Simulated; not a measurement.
# Polarity and tunnelling in Ir/BeO/Ru, part 2 of 3

Both polarities of the barrier in Ir/BeO/Ru, relaxed and compared. The lower electrode is Ir fcc(111), the upper one Ru hcp(0001); the barrier is BeO wurtzite(0001) (whole bilayers). In the first transport cell, after relaxation, the nearest pair of electrode and barrier is Ir–O at 2.18 Å, along the normal, at the lower face and Ru–Be at 2.65 Å, along the normal, at the upper one. All share a net of side 2.737 Å, which strains the lower electrode by +0.0 %, the upper one by +0.6 % and the barrier by +1.0 %, against typed lattice constants near PBE's. The first steps treat the bulk electrodes alone.

PBE DFT, plane waves, PAW files (the session's first sound run).

So far, transmission at the Fermi level (a spin, zone mean): step 5 (T(E) of the junction, polarity O face on the lower …) 9.3e-5.

## (6) Conductance on a fine mesh, polarity O face on the lower electrode, gap between the electrodes 11.88 Å

The conductance needs T(E) within ten thermal energies of the Fermi level, on steps under 1.5 kT, and a finer mesh (30×30), since the current can rest on few wavevectors.

input.yaml

```yaml
crystal:
  lattice:
    - [2.737, 0.0, 0.0]
    - [-1.3685, 2.3703115302, 0.0]
    - [0.0, 0.0, 62.8451666147]
  atoms:
    - { symbol: Ir, position: [0.66666667, 0.33333333, 0.1113848586] }
    - { symbol: Ir, position: [0.0, 0.0, 0.1469666809] }
    - { symbol: Ir, position: [0.33333333, 0.66666667, 0.1825485031] }
    - { symbol: Ir, position: [0.66666667, 0.33333333, 0.2181303254] }
    - { symbol: Ir, position: [0.0, 0.0, 0.2537121476] }
    - { symbol: Ir, position: [0.33333333, 0.66666667, 0.2892939698] }
    - { symbol: Ir, position: [0.66666667, 0.33333333, 0.3248757921] }
    - { symbol: Ir, position: [0.0, 0.0, 0.3595018735] }
[... 15 atom lines left out ...]
    - { symbol: Ru, position: [0.66666667, 0.33333333, 0.7863849167] }
    - { symbol: Ru, position: [0.0, 0.0, 0.8204616583] }
    - { symbol: Ru, position: [0.66666667, 0.33333333, 0.8545383998] }
    - { symbol: Ru, position: [0.0, 0.0, 0.8886151414] }
kpoints:
  mp_grid: { grid: [12, 12, 1] }
scf:
  occupations: { method: fermi_dirac, width: 0.1 }
  max_iter: 150
hamiltonian:
  xc: pbe
output:
  transmission:
    kmesh: [30, 30]
    e_range: [-0.26, 0.27]
    de: 0.0375
    leads: [[3, 4], [21, 23]]
```

Launch:

```console
$ dft run input.yaml --threads 4 --pin off --max-ram 10240MiB --backend cpu --events-out ev --progress --plain --runs-dir out
```

Elapsed: 3.7 min, on 4 threads of Arm Neoverse V1, shared host; peak memory 2.5 GiB.

Numbers from this step:

One spin. The transmission, zone mean by energy, zero at the Fermi level:

| energy (eV) | transmission, zone mean |
| --- | --- |
| -0.260 | 7.2e-5 |
| -0.223 | 9.4e-5 |
| -0.185 | 1.8e-4 |
| -0.147 | 1.1e-4 |
| -0.110 | 9.1e-5 |
| -0.072 | 8.3e-5 |
| -0.035 | 9.7e-5 |
| 0.003 | 6.4e-5 |
| 0.040 | 9.3e-5 |
| 0.077 | 1.2e-4 |
| 0.115 | 1.8e-4 |
| 0.152 | 1.7e-4 |
| 0.190 | 7.9e-5 |
| 0.228 | 6.7e-5 |
| 0.265 | 5.9e-5 |

One spin. Open channels, zone mean against energy, zero at the Fermi level:

| energy (eV) | lower lead | upper lead |
| --- | --- | --- |
| -0.260 | 1.50 | 1.52 |
| -0.223 | 1.52 | 1.44 |
| -0.185 | 1.55 | 1.40 |
| -0.147 | 1.56 | 1.38 |
| -0.110 | 1.57 | 1.38 |
| -0.072 | 1.60 | 1.39 |
| -0.035 | 1.60 | 1.40 |
| 0.003 | 1.58 | 1.39 |
| 0.040 | 1.58 | 1.38 |
| 0.077 | 1.64 | 1.46 |
| 0.115 | 1.66 | 1.44 |
| 0.152 | 1.67 | 1.38 |
| 0.190 | 1.67 | 1.31 |
| 0.228 | 1.62 | 1.26 |
| 0.265 | 1.63 | 1.27 |

Transmission over k1 and k2. At 0.0025 eV from the Fermi level.

Ten even steps from '_' (0.00 × 1e-3) to '@' (1.18 × 1e-3), each cell a mean:
```
..::::______________________..::::__________..__..__________
__....________________________....__________________________
____..____________________________..________________________
____________________________________________________________
________________________________________________..______....
________________________________________________..________..
____________________________________________________________
______________________........______________________________
______..______________......--....______________..__________
....__________________....##%%--**....__________________....
::::..________________....++--__++::....________________::::
......__________________....@@--++@@....__________________..
__________________________....::**::....____________________
______________________________..........____________________
____________________________________________________________
__..________..______________________________________________
____..______..______________________________________________
__....________....__________________________________________
________________________________________________________..__
____________________________________..__________..__________
..__________......__________::::..______________________::::
::..________________________::::::______________________..::
```
Columns: k1 (b1) from -0.5 to 0.467; rows upwards: k2 (b2) from -0.5 to 0.467.

G = 1.0e11 S/m² (1/G = 9.79 Ω µm²). The largest error estimate is 32 %, from the leads' potential steps. In the worse lead the potential repeats within 11 meV, which the program lets pass, though it still puts 32 % of error on the junction's conductance through them. By hand, Landauer's formula with T at one energy: G = (e²/h) ΣT / A = 3.874e-5 S × 1.3e-4 / 6.488 Å² = 7.6e10 S/m², with T summed over both spins. The printed value averages T over the Fermi window and is 1.3 times this.

## (7) Relaxing the interfaces, polarity Be face on the lower electrode

This step: PBE DFT, plane waves, PAW files.

System of this step: Ir/BeO/Ru. The cell holds 16 atoms: 4 Ir, 4 Be, 4 O and 4 Ru. Cell: a = 2.737 Å, b = 2.737 Å, c = 40.790 Å, α = 90.0°, β = 90.0°, γ = 120.0°. Vacuum lies along c.

The new interface needs a relaxation of its own, since bond lengths at the faces set the dipole and the overlap. A short slab in vacuum serves: only the barrier and the layers next to it are taken over, and later cells can add or drop layers in the barrier's middle. The dipole correction removes the field that unlike faces would set up across the vacuum.

input.yaml

```yaml
crystal:
  lattice:
    - [2.737, 0.0, 0.0]
    - [-1.3685, 2.3703115302, 0.0]
    - [0.0, 0.0, 40.7904277988]
  atoms:
    - { symbol: Ir, position: [0.0, 0.0, 0.1961244447] }
    - { symbol: Ir, position: [0.33333333, 0.66666667, 0.2508937065] }
    - { symbol: Ir, position: [0.66666667, 0.33333333, 0.3056629684] }
    - { symbol: Ir, position: [0.0, 0.0, 0.3604322303] }
    - { symbol: Be, position: [0.0, 0.0, 0.4197598748] }
    - { symbol: O, position: [0.33333333, 0.66666667, 0.4329351614] }
    - { symbol: Be, position: [0.33333333, 0.66666667, 0.4733179506] }
    - { symbol: O, position: [0.0, 0.0, 0.4864932373] }
    - { symbol: Be, position: [0.0, 0.0, 0.5268760265] }
    - { symbol: O, position: [0.33333333, 0.66666667, 0.5400513132] }
    - { symbol: Be, position: [0.33333333, 0.66666667, 0.5804341024] }
    - { symbol: O, position: [0.0, 0.0, 0.593609389] }
    - { symbol: Ru, position: [0.0, 0.0, 0.6468081446] }
    - { symbol: Ru, position: [0.66666667, 0.33333333, 0.6991639482] }
    - { symbol: Ru, position: [0.0, 0.0, 0.7515197518] }
    - { symbol: Ru, position: [0.66666667, 0.33333333, 0.8038755553] }
kpoints:
  mp_grid: { grid: [12, 12, 1] }
scf:
  occupations: { method: fermi_dirac, width: 0.1 }
  max_iter: 150
hamiltonian:
  xc: pbe
efield:
  axis: 3
  dipole_correction: true
relax:
  f_tol: 0.04
  max_steps: 90
output:
  forces: true
```

It took 60 s on 4 threads; peak memory 1.1 GiB; 3.9 min of CPU time.

Relaxation path:

| step | energy less that of the first step (eV) | largest force component (eV/Å) |
| --- | --- | --- |
| 1 | 0.0000 | 0.7773 |
| 2 | -0.0550 | 0.8980 |
| 3 | -0.1094 | 0.2464 |
| 4 | -0.1176 | 0.0423 |
| 5 | -0.1178 | 0.0508 |
| 6 | -0.1179 | 0.0185 |

Forces are held to the 6 operations that the run works with; a distortion that breaks them can't arise in this run.

The atoms that moved most (Å):

| atom | dx | dy | dz | length |
| --- | --- | --- | --- | --- |
| Ru16 | 0.000 | 0.000 | -0.139 | 0.139 |
| Ru14 | 0.000 | 0.000 | -0.090 | 0.090 |
| Be11 | 0.000 | 0.000 | 0.086 | 0.086 |
| Ru15 | 0.000 | 0.000 | -0.075 | 0.075 |
| Be9 | 0.000 | 0.000 | 0.066 | 0.066 |
| Be7 | 0.000 | 0.000 | 0.057 | 0.057 |
| Ir4 | 0.000 | 0.000 | -0.045 | 0.045 |
| Be5 | 0.000 | 0.000 | 0.045 | 0.045 |

Numbers from this step:

```
free energy               : -73904.9362 eV
Fermi energy              : 10.24 eV
work function, upper face : 4.938 eV
work function, lower face : 5.485 eV
dipole along the normal   : 0.01962 e·Å
dipole field              : 0.01341 V/Å
```

The largest force component on a free atom ends at 0.018 eV/Å. The work functions of the outer faces are 5.48 and 4.94 eV.

## (8) The open system: T(E), polarity Be face on the lower electrode, gap between the electrodes 11.72 Å

This step: PBE DFT, plane waves, PAW files; ballistic transmission by layer matching between semi-infinite leads.

System of this step: Ir/BeO/Ru. The cell holds 27 atoms: 8 Ir, 4 Be, 4 O and 11 Ru. Cell: a = 2.737 Å, b = 2.737 Å, c = 62.683 Å, α = 90.0°, β = 90.0°, γ = 120.0°. Regions: left electrode, 8 atoms (8 Ir); barrier, 8 atoms (4 Be and 4 O); right electrode, 11 atoms (11 Ru). Vacuum lies along c.

A wide window again for the changed junction, to set beside the first polarity.

input.yaml

```yaml
crystal:
  lattice:
    - [2.737, 0.0, 0.0]
    - [-1.3685, 2.3703115302, 0.0]
    - [0.0, 0.0, 62.6834649839]
  atoms:
    - { symbol: Ir, position: [0.66666667, 0.33333333, 0.111672193] }
    - { symbol: Ir, position: [0.0, 0.0, 0.147345804] }
    - { symbol: Ir, position: [0.33333333, 0.66666667, 0.183019415] }
    - { symbol: Ir, position: [0.66666667, 0.33333333, 0.2186930261] }
    - { symbol: Ir, position: [0.0, 0.0, 0.2543666371] }
    - { symbol: Ir, position: [0.33333333, 0.66666667, 0.2900402481] }
    - { symbol: Ir, position: [0.66666667, 0.33333333, 0.3257138591] }
    - { symbol: Ir, position: [0.0, 0.0, 0.361140068] }
[... 15 atom lines left out ...]
    - { symbol: Ru, position: [0.66666667, 0.33333333, 0.7858338638] }
    - { symbol: Ru, position: [0.0, 0.0, 0.8199985115] }
    - { symbol: Ru, position: [0.66666667, 0.33333333, 0.8541631593] }
    - { symbol: Ru, position: [0.0, 0.0, 0.888327807] }
kpoints:
  mp_grid: { grid: [12, 12, 1] }
scf:
  occupations: { method: fermi_dirac, width: 0.1 }
  max_iter: 150
hamiltonian:
  xc: pbe
output:
  transmission:
    kmesh: [18, 18]
    e_range: [-2, 3]
    de: 0.1
    leads: [[3, 4], [21, 23]]
  dos: { projected: true, e_range: [-6, 5], de: 0.05 }
  write_potential: true
  write_density: true
  volumetric_format: npy
```

The job ended after 2.5 min (4 threads; peak memory 2.9 GiB).

Numbers from this step:

| Item | Value |
| --- | --- |
| free energy | -162797.1289 eV |
| Fermi energy | 15.86 eV |
| transmission at the Fermi level (a spin, zone mean) | 7.41e-5 |
| channels of the lower lead | 1.525 |
| channels of the upper lead | 1.414 |
| potential step in the lower lead | 5.8 meV |
| potential step in the upper lead | 22.7 meV |

One spin. The transmission, zone mean by energy, zero at the Fermi level:

energy (eV), log10 transmission, zone mean and a bar from the least value:
```
    -2.00       -2.7 ########################
    -1.90       -2.7 #########################
    -1.80       -2.5 ###########################
    -1.70       -2.8 ########################
    -1.60       -2.6 #########################
    -1.50       -2.5 ###########################
    -1.40       -2.3 ##############################
    -1.30       -3.3 #################
    -1.20       -3.3 #################
    -1.10       -3.7 ############
    -0.90       -3.5 ###############
    -0.80       -3.7 ############
    -0.60       -3.9 ##########
    -0.50       -3.9 ##########
    -0.40       -4.1 ########
    -0.20       -3.7 ############
    -0.10       -4.1 #######
     0.00       -4.1 #######
     0.20       -4.6 ##
     0.30       -4.7 
     0.40       -4.7 #
     0.60       -4.3 #####
     0.70       -4.4 ####
     0.80       -4.5 ###
     1.00       -4.5 ###
     1.10       -4.4 ###
     1.20       -4.3 ######
     1.40       -4.1 ########
     1.50       -4.2 ######
     1.60       -4.4 ####
     1.80       -4.4 ####
     1.90       -4.4 ####
     2.10       -4.4 ####
     2.20       -4.2 ######
     2.30       -4.2 ######
     2.50       -4.3 #####
     2.60       -4.3 #####
     2.70       -4.3 ######
     2.90       -4.2 #######
     3.00       -4.2 #######
```

One spin. The open channels, zone mean by energy, zero at the Fermi level:

| energy (eV) | lower lead | upper lead |
| --- | --- | --- |
| -2.00 | 1.62 | 1.66 |
| -1.90 | 1.70 | 1.52 |
| -1.70 | 1.72 | 1.69 |
| -1.60 | 1.83 | 1.61 |
| -1.50 | 1.68 | 1.74 |
| -1.30 | 1.70 | 1.69 |
| -1.20 | 1.64 | 1.51 |
| -1.10 | 1.48 | 1.46 |
| -0.90 | 1.46 | 1.51 |
| -0.80 | 1.5 | 1.58 |
| -0.60 | 1.56 | 1.52 |
| -0.50 | 1.65 | 1.54 |
| -0.40 | 1.51 | 1.45 |
| -0.20 | 1.45 | 1.41 |
| -0.10 | 1.41 | 1.43 |
| 0.00 | 1.52 | 1.41 |
| 0.20 | 1.80 | 1.27 |
| 0.30 | 1.71 | 1.34 |
| 0.40 | 1.73 | 1.41 |
| 0.60 | 2.04 | 1.49 |
| 0.70 | 2.04 | 1.45 |
| 0.80 | 1.99 | 1.51 |
| 1.00 | 1.42 | 1.91 |
| 1.10 | 1.14 | 1.93 |
| 1.20 | 1.05 | 1.85 |
| 1.40 | 0.843 | 2.01 |
| 1.50 | 0.676 | 1.85 |
| 1.60 | 0.731 | 1.80 |
| 1.80 | 0.815 | 0.824 |
| 1.90 | 0.778 | 0.556 |
| 2.10 | 0.759 | 0.574 |
| 2.20 | 0.741 | 0.648 |
| 2.30 | 0.741 | 0.648 |
| 2.50 | 0.778 | 0.630 |
| 2.60 | 0.815 | 0.685 |
| 2.70 | 0.796 | 0.759 |
| 2.90 | 0.833 | 0.759 |
| 3.00 | 0.833 | 0.759 |

Transmission over k1 and k2. At 0.0000 eV from the Fermi level.

Ten even steps from '_' (0.00 × 1e-3) to '@' (1.15 × 1e-3):
```
____@@__________@@____--__________--
__@@________________@@______________
____________________________________
____________________________________
____________________________________
____________________________________
__________________________________--
__@@____________::::____________@@__
..______________::__::______________
____@@____________::::____________@@
__--________________________________
____________________________________
____________________________________
____________________________________
____________________________________
________________@@________________@@
__--__________--____@@__________@@__
..________________..________________
```
Columns: k1 (b1) from -0.5 to 0.444; rows upwards: k2 (b2) from -0.5 to 0.444.

Open channels of the lower lead over k1 and k2. At 0.0000 eV from the Fermi level.

Values, 12 rows by 16 columns, each cell a mean:
```
1.67 1.52 1.44 1.89 1.15 1.00 1.78 1.70 1.67 1.52 1.00 0.85 0.85 1.00 0.74 0.96
1.07 1.81 2.33 2.19 1.44 1.00 1.26 2.22 1.74 2.19 1.44 0.85 0.85 0.56 0.59 0.96
1.00 1.15 1.67 1.81 2.00 2.00 2.00 2.00 2.00 1.93 1.44 1.00 1.00 1.00 0.74 0.96
1.00 1.00 1.00 1.44 2.00 2.00 2.00 2.00 2.00 1.93 1.44 1.00 1.00 1.00 0.74 0.96
1.37 1.81 2.00 1.63 2.00 2.00 2.00 2.00 2.00 2.00 2.00 1.70 1.70 2.22 1.30 1.30
1.96 1.67 1.78 2.00 2.00 2.00 2.00 2.00 2.00 2.00 2.00 2.00 2.00 2.22 1.30 1.89
1.67 1.52 1.56 2.37 1.81 1.89 2.00 2.00 2.00 2.00 2.00 2.00 2.00 1.78 2.44 1.48
1.00 1.00 1.11 1.33 1.15 1.22 1.85 2.00 2.00 2.00 2.00 2.00 2.00 1.33 1.26 1.33
1.00 0.85 0.56 1.00 1.00 1.00 1.26 1.93 2.00 2.00 2.00 2.00 2.00 1.56 1.33 1.04
1.00 1.00 0.78 0.63 1.00 1.00 1.78 2.59 2.00 1.85 1.33 1.33 1.70 2.00 2.52 1.78
1.30 0.85 0.56 1.00 0.63 0.78 1.00 1.30 1.44 2.26 1.67 1.00 1.37 2.33 1.37 1.30
1.96 1.52 1.00 1.00 1.00 1.00 1.00 1.89 1.96 1.59 1.22 1.00 1.00 1.22 1.07 1.89
```
Columns: k1 (b1) from -0.5 to 0.444; rows upwards: k2 (b2) from -0.5 to 0.444.

Open channels of the upper lead over k1 and k2. At 0.0000 eV from the Fermi level.

Ten even steps from '0' (0.00) to '9' (3.00):
```
999300039993333333
399300003993333333
333333333333333333
300366666630033333
300366666663003333
300366666666300333
330366666666630333
993366669966663399
999366669996666399
999336666996666339
333303666666666303
333300366666666300
333330036666666300
333333003666666300
333333333333333333
333333339930000399
933333339993000399
993333339993333339
```
Columns: k1 (b1) from -0.5 to 0.444; rows upwards: k2 (b2) from -0.5 to 0.444.

Projected DOS an atom over height of the atomic layer and energy from the Fermi level. Layers: Ir Ir Ir Ir Ir Ir Ir Ir Be O Be O Be O Be O Ru Ru Ru Ru Ru Ru Ru Ru Ru Ru Ru; projections on atoms miss part of the total, and the computed bands can run out at the top of the range; a column is the mean of 2 neighbouring layers, the last of those left over.

Ten even steps from '_' (0.00 states/eV) to '@' (2.54 states/eV), each cell a mean:
```
____________________________
____________________________
____________________________
____________________________
__________________________..
________________............
..____..________--------::::
::::::::________**########++
++**++==________++========**
++--====________--------==**
==----==________----------++
++----++________----------**
==----==________==++++++==++
========________********++@@
==----==________**********##
**----**________**********++
********__......====----====
++****++..::--::==++++++++++
==++++==--==--::--==++======
--====--::::::::++======++==
----------::::::++******##::
==----==::......========--__
```
Columns: height of the atomic layer (Å) from 8.12 to 55.7 (not evenly spaced); rows upwards: energy from the Fermi level (eV) from -6 to 5.05.

At the Fermi level the transmission is 7.4e-5, as a zone mean for one spin on this coarse mesh. At the Fermi level the layers of this cell's barrier hold from 1.5e-4 to 0.037 states an eV and atom. In the worse lead the potential repeats within 23 meV, which the program lets pass.

[end of part 2 of 3]

[Logs are printed without paths, hosts, clocks, repeated set-up lines and the standing remarks that a program may print on its own settings, such as how far it seeks lower states.]

[Hosts, paths, dates, database ids (printed as entryN), source tags and the programs' standing remarks are cut or masked in the printed files.]
